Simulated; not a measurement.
# What Ba2Sn (model cell, started as cuprite) distorts into, part 3 of 3

Aim: this structure of Ba2Sn (model cell, started as cuprite) is to be tested for unstable modes, and one is followed downhill.

DFT PBEsol, scalar-relativistic, plane waves, PAW.

So far. Step 4 (The mode frozen in, largest atomic shift 0.6 Å): The run ends at a pressure of -1.29 GPa, with forces up to 1.0 eV/Å. Step 5 (Energy along the mode, all amplitudes (two of the runs …): The lowest of the steps tried is the last one, at 0.6 Å, 111 meV/atom below the parent; the bottom of the well need not coincide with a step. The relaxed cell has a = 8.458, c = 13.385 Å (conventional setting).

The structure was built from a prototype and need not be the compound's stable phase.

## (7) Modes of the new phase

A relaxed structure may still be a saddle point, so its zone-centre modes are computed. No field response is asked, since the mesh shows no gap.

input.yaml

```yaml
crystal:
  lattice:
    - [6.5632147393, 0.5823966437, -0.5823966437]
    - [0.5823966437, 6.5632147393, -0.5823966437]
    - [-0.5823966437, -0.5823966437, 6.5632147393]
  atoms:
    - { symbol: Sn, position: [-0.0490562964, -0.0490562964, 0.0490562964] }
    - { symbol: Sn, position: [0.35807133, 0.35807133, 0.64192867] }
    - { symbol: Ba, position: [0.3072563705, 0.3072563705, 0.1417232403] }
    - { symbol: Ba, position: [0.7057569532, 0.7057569532, 0.2942430468] }
    - { symbol: Ba, position: [0.8582767597, 0.3072563705, 0.6927436295] }
    - { symbol: Ba, position: [0.3072563705, 0.8582767597, 0.6927436295] }
kpoints:
  mp_grid: { grid: [4, 4, 4] }
hamiltonian:
  xc: pbesol
scf:
  occupations: { method: methfessel_paxton, width: 0.15 }
output:
  eigenvalues: true
phonons:
  method: dfpt
```

Started as:

```bash
$ dft run input.yaml --threads 8 --pin off --max-ram 14336MiB --backend cpu --events-out ev --progress --plain --runs-dir out
```

Numbers of over 12 decimals in the logs are rounded to 6 here.

The log of the run:

```text
[...]
Crystal: 6 atoms, lattice volume = 276.432 Å³
Basis set: ecut = 420 eV, 5391 PW (Γ), exchange–correlation on 90×90×90 points (8 copies of the dense FFT grid, shifted against one another)
Bands: 41, of which v1, the nominal top of the filled ones, is band 34 counted from 1 (33 counted from 0)
Symmetry: 6 space group operations
k-points: 36 of 64 (irreducible under 1 space group operation, time reversal used)
[...]
SCF iter   1: F=—  HF=-35351.898488 eV  |F-HF|=—  |Δ(HF+E_count)|=         —  Δρ=2.43e-3  dr2=2.42e-2  ethr=1.77e-3  ⟨swp⟩=10.0  Hψ=7491  notcnv=0
[...]
SCF iter  11: F=-35351.897873 eV  HF=-35351.897873 eV  |F-HF|=7.28e-12  |Δ(HF+E_count)|=  7.28e-12  S|Δr|=    0.00e0  Δρ=2.81e-8  dr2=3.05e-12  ethr=1.00e-12  ⟨swp⟩=13.7  Hψ=9074  notcnv=0
SCF 1 converged in 11 iterations: F = -35351.897873 eV  dr2 = 3.05e-12
[...]
SCF converged after 11 iterations
[...]
Free energy (F): -35351.897873 eV
[...]
Internal energy: -35351.912932 eV  (E = F + TS)
E sigma→0 (E₀):  -35351.901638 eV
Entropy (-TS):   0.015059 eV (2.510 meV/atom)
Fermi energy:    6.959019 eV
[...]
--- Band table (eV; the first three rows and the last of 36) ---
  k-point 0: bands = [... 30 lower, 6.2618, 6.4619, 6.7688, 7.0031, 7.0031, 7.8136, 7.8136, 8.4221, ... 3 higher]
  k-point 1: bands = [... 30 lower, 6.0958, 6.4058, 6.7686, 6.8945, 7.4967, 7.8690, 7.9800, 8.0555, ... 3 higher]
  k-point 2: bands = [... 30 lower, 6.1498, 6.2706, 6.7969, 6.8412, 7.5797, 7.8770, 7.9998, 8.1340, ... 3 higher]
  k-point 35: bands = [... 30 lower, 5.4601, 6.1820, 6.7121, 6.7121, 7.1894, 8.0145, 8.0145, 8.2528, ... 3 higher]
[...]
k mesh reduced under 1 symmetry operation, with k and −k counted as one. Each operation leaves every solved perturbation unchanged. A smaller set is not used because it would not reduce the number of displacements times k-points to solve
  ASR residual: 4.536e-5 → 0.000e0 eV/Å²; symmetrization residual: 2.019e-5 eV/Å²
  ASR residual per site (eV/Å²): 1.79e-5 4.38e-5 2.18e-5 4.54e-5 2.18e-5 2.18e-5
[...]
non-analytic LO–TO correction: not included (Born effective charges unavailable; polar crystals: no LO–TO splitting at Γ)
```

Elapsed: 2 min, on 8 threads of Arm Neoverse N1, shared host; peak memory 2.1 GiB.

This step gave:

```
sum-rule residual before enforcement                    : 4.54e-5 eV/Å²
point group                                             : 3m
highest optical mode at the zone centre (no LO-TO term) : 147.8 cm⁻¹
lowest optical zone-centre mode                         : -26.83 cm⁻¹
```

Patterns of degenerate modes are one choice out of their space. Modes at Γ, with each element's share of the kinetic energy (negative means imaginary):

```
mode  frequency (cm⁻¹)  symmetry  Sn %  Ba %
   1             -26.8         E    44    56
   2             -26.8         E    44    56
   3               0.0  acoustic    30    70
   4               0.0  acoustic    30    70
   5               0.0  acoustic    30    70
   6               8.0        A2     0   100
   7              19.7         E    47    53
   8              19.7         E    47    53
   9              51.5        A1    46    54
  10              55.7         E    10    90
  11              55.7         E    10    90
  12              79.1         E    24    76
  13              79.1         E    24    76
  14              94.8        A1    12    88
  15             122.3        A1    68    32
  16             123.9         E    44    56
  17             123.9         E    44    56
  18             147.8        A1    43    57
```

Displacements in mode 2 (-26.8 cm⁻¹), the largest set to 1:
```
Sn1 -0.61  1.00  0.39
Sn2 -0.23  0.38  0.15
Ba3  0.48 -0.35  0.10
Ba4  0.52 -0.85 -0.33
Ba5 -0.16 -0.26 -0.46
Ba6 -0.11  0.26  0.23
```

Displacements in mode 12 (79.1 cm⁻¹), the largest set to 1:
```
Sn1 -0.22  0.85  0.63
Sn2  0.03 -0.13 -0.10
Ba3 -0.77 -0.69 -0.05
Ba4 -0.09  0.34  0.25
Ba5  0.02 -0.20  0.31
Ba6  1.00 -0.07 -0.97
```

Before it was imposed, the acoustic sum rule was missed by 4.5e-5 eV/Å². Small misses are needed for a sound result but don't prove that mesh and cutoff are converged. The lowest optical mode is imaginary, 26.8i cm⁻¹, so the energy falls along it.

## (8) Outcome

| Property | Result |
| --- | --- |
| unstable mode of the parent | q = (0, 0, 0), 57i cm⁻¹ |
| depth at the lowest point sampled | 111 meV/atom |
| largest atomic shift at that point | 0.6 Å |
| space group reached (within 0.01 Å) | R3m |
| energy gained over the parent (first relaxation, on the mesh of the frozen mode) | 447 meV/atom |
| volume per atom, phase reached | 46.1 Å³ |
| lowest optical zone-centre mode, phase reached | -26.8 cm⁻¹ |
| highest optical mode at the zone centre (no LO-TO term), phase reached | 148 cm⁻¹ |

**Reading.** Along this mode the structure falls into R3m, 447 meV/atom below the parent. At the parent's cell the well is 111.0 meV/atom deep on the steps tried, with its lowest point at a shift of 0.6 Å. That is the last step tried, so the steps alone don't bracket the bottom of the well. Relaxing atoms and cell changes the gain by +335.70 meV/atom against the lowest step (energies at zero smearing). Most of the total comes from this relaxation. The new phase still has an imaginary mode at the zone centre of its cell, so it is a saddle point on the way to a lower structure. Of the 3 patterns followed to their end from this parent, this one ends 257 meV/atom above the lowest, P4/nmm. Each path keeps the symmetry of its pattern, so a lower phase may lie along a pattern not tried. The q mesh is too sparse to interpolate, so only the solved wavevectors are given. With no gap, or one that is small against the smearing, the frequencies hang on the k mesh and the smearing, most of all near Kohn anomalies. The volume moved by more than a tenth on the k mesh of the start, so the energy gain is rough. Spin-orbit coupling is left out, which can matter for the heavy elements here. The starting cell was built on a prototype and not taken from a measurement, so the phase need not exist.

[Logs are printed without paths, hosts, clocks, repeated set-up lines and the standing remarks that a program may print on its own settings, such as how far it seeks lower states.]

[Hosts, paths, dates, database ids (printed as entryN), source tags and the programs' standing remarks are cut or masked in the printed files.]
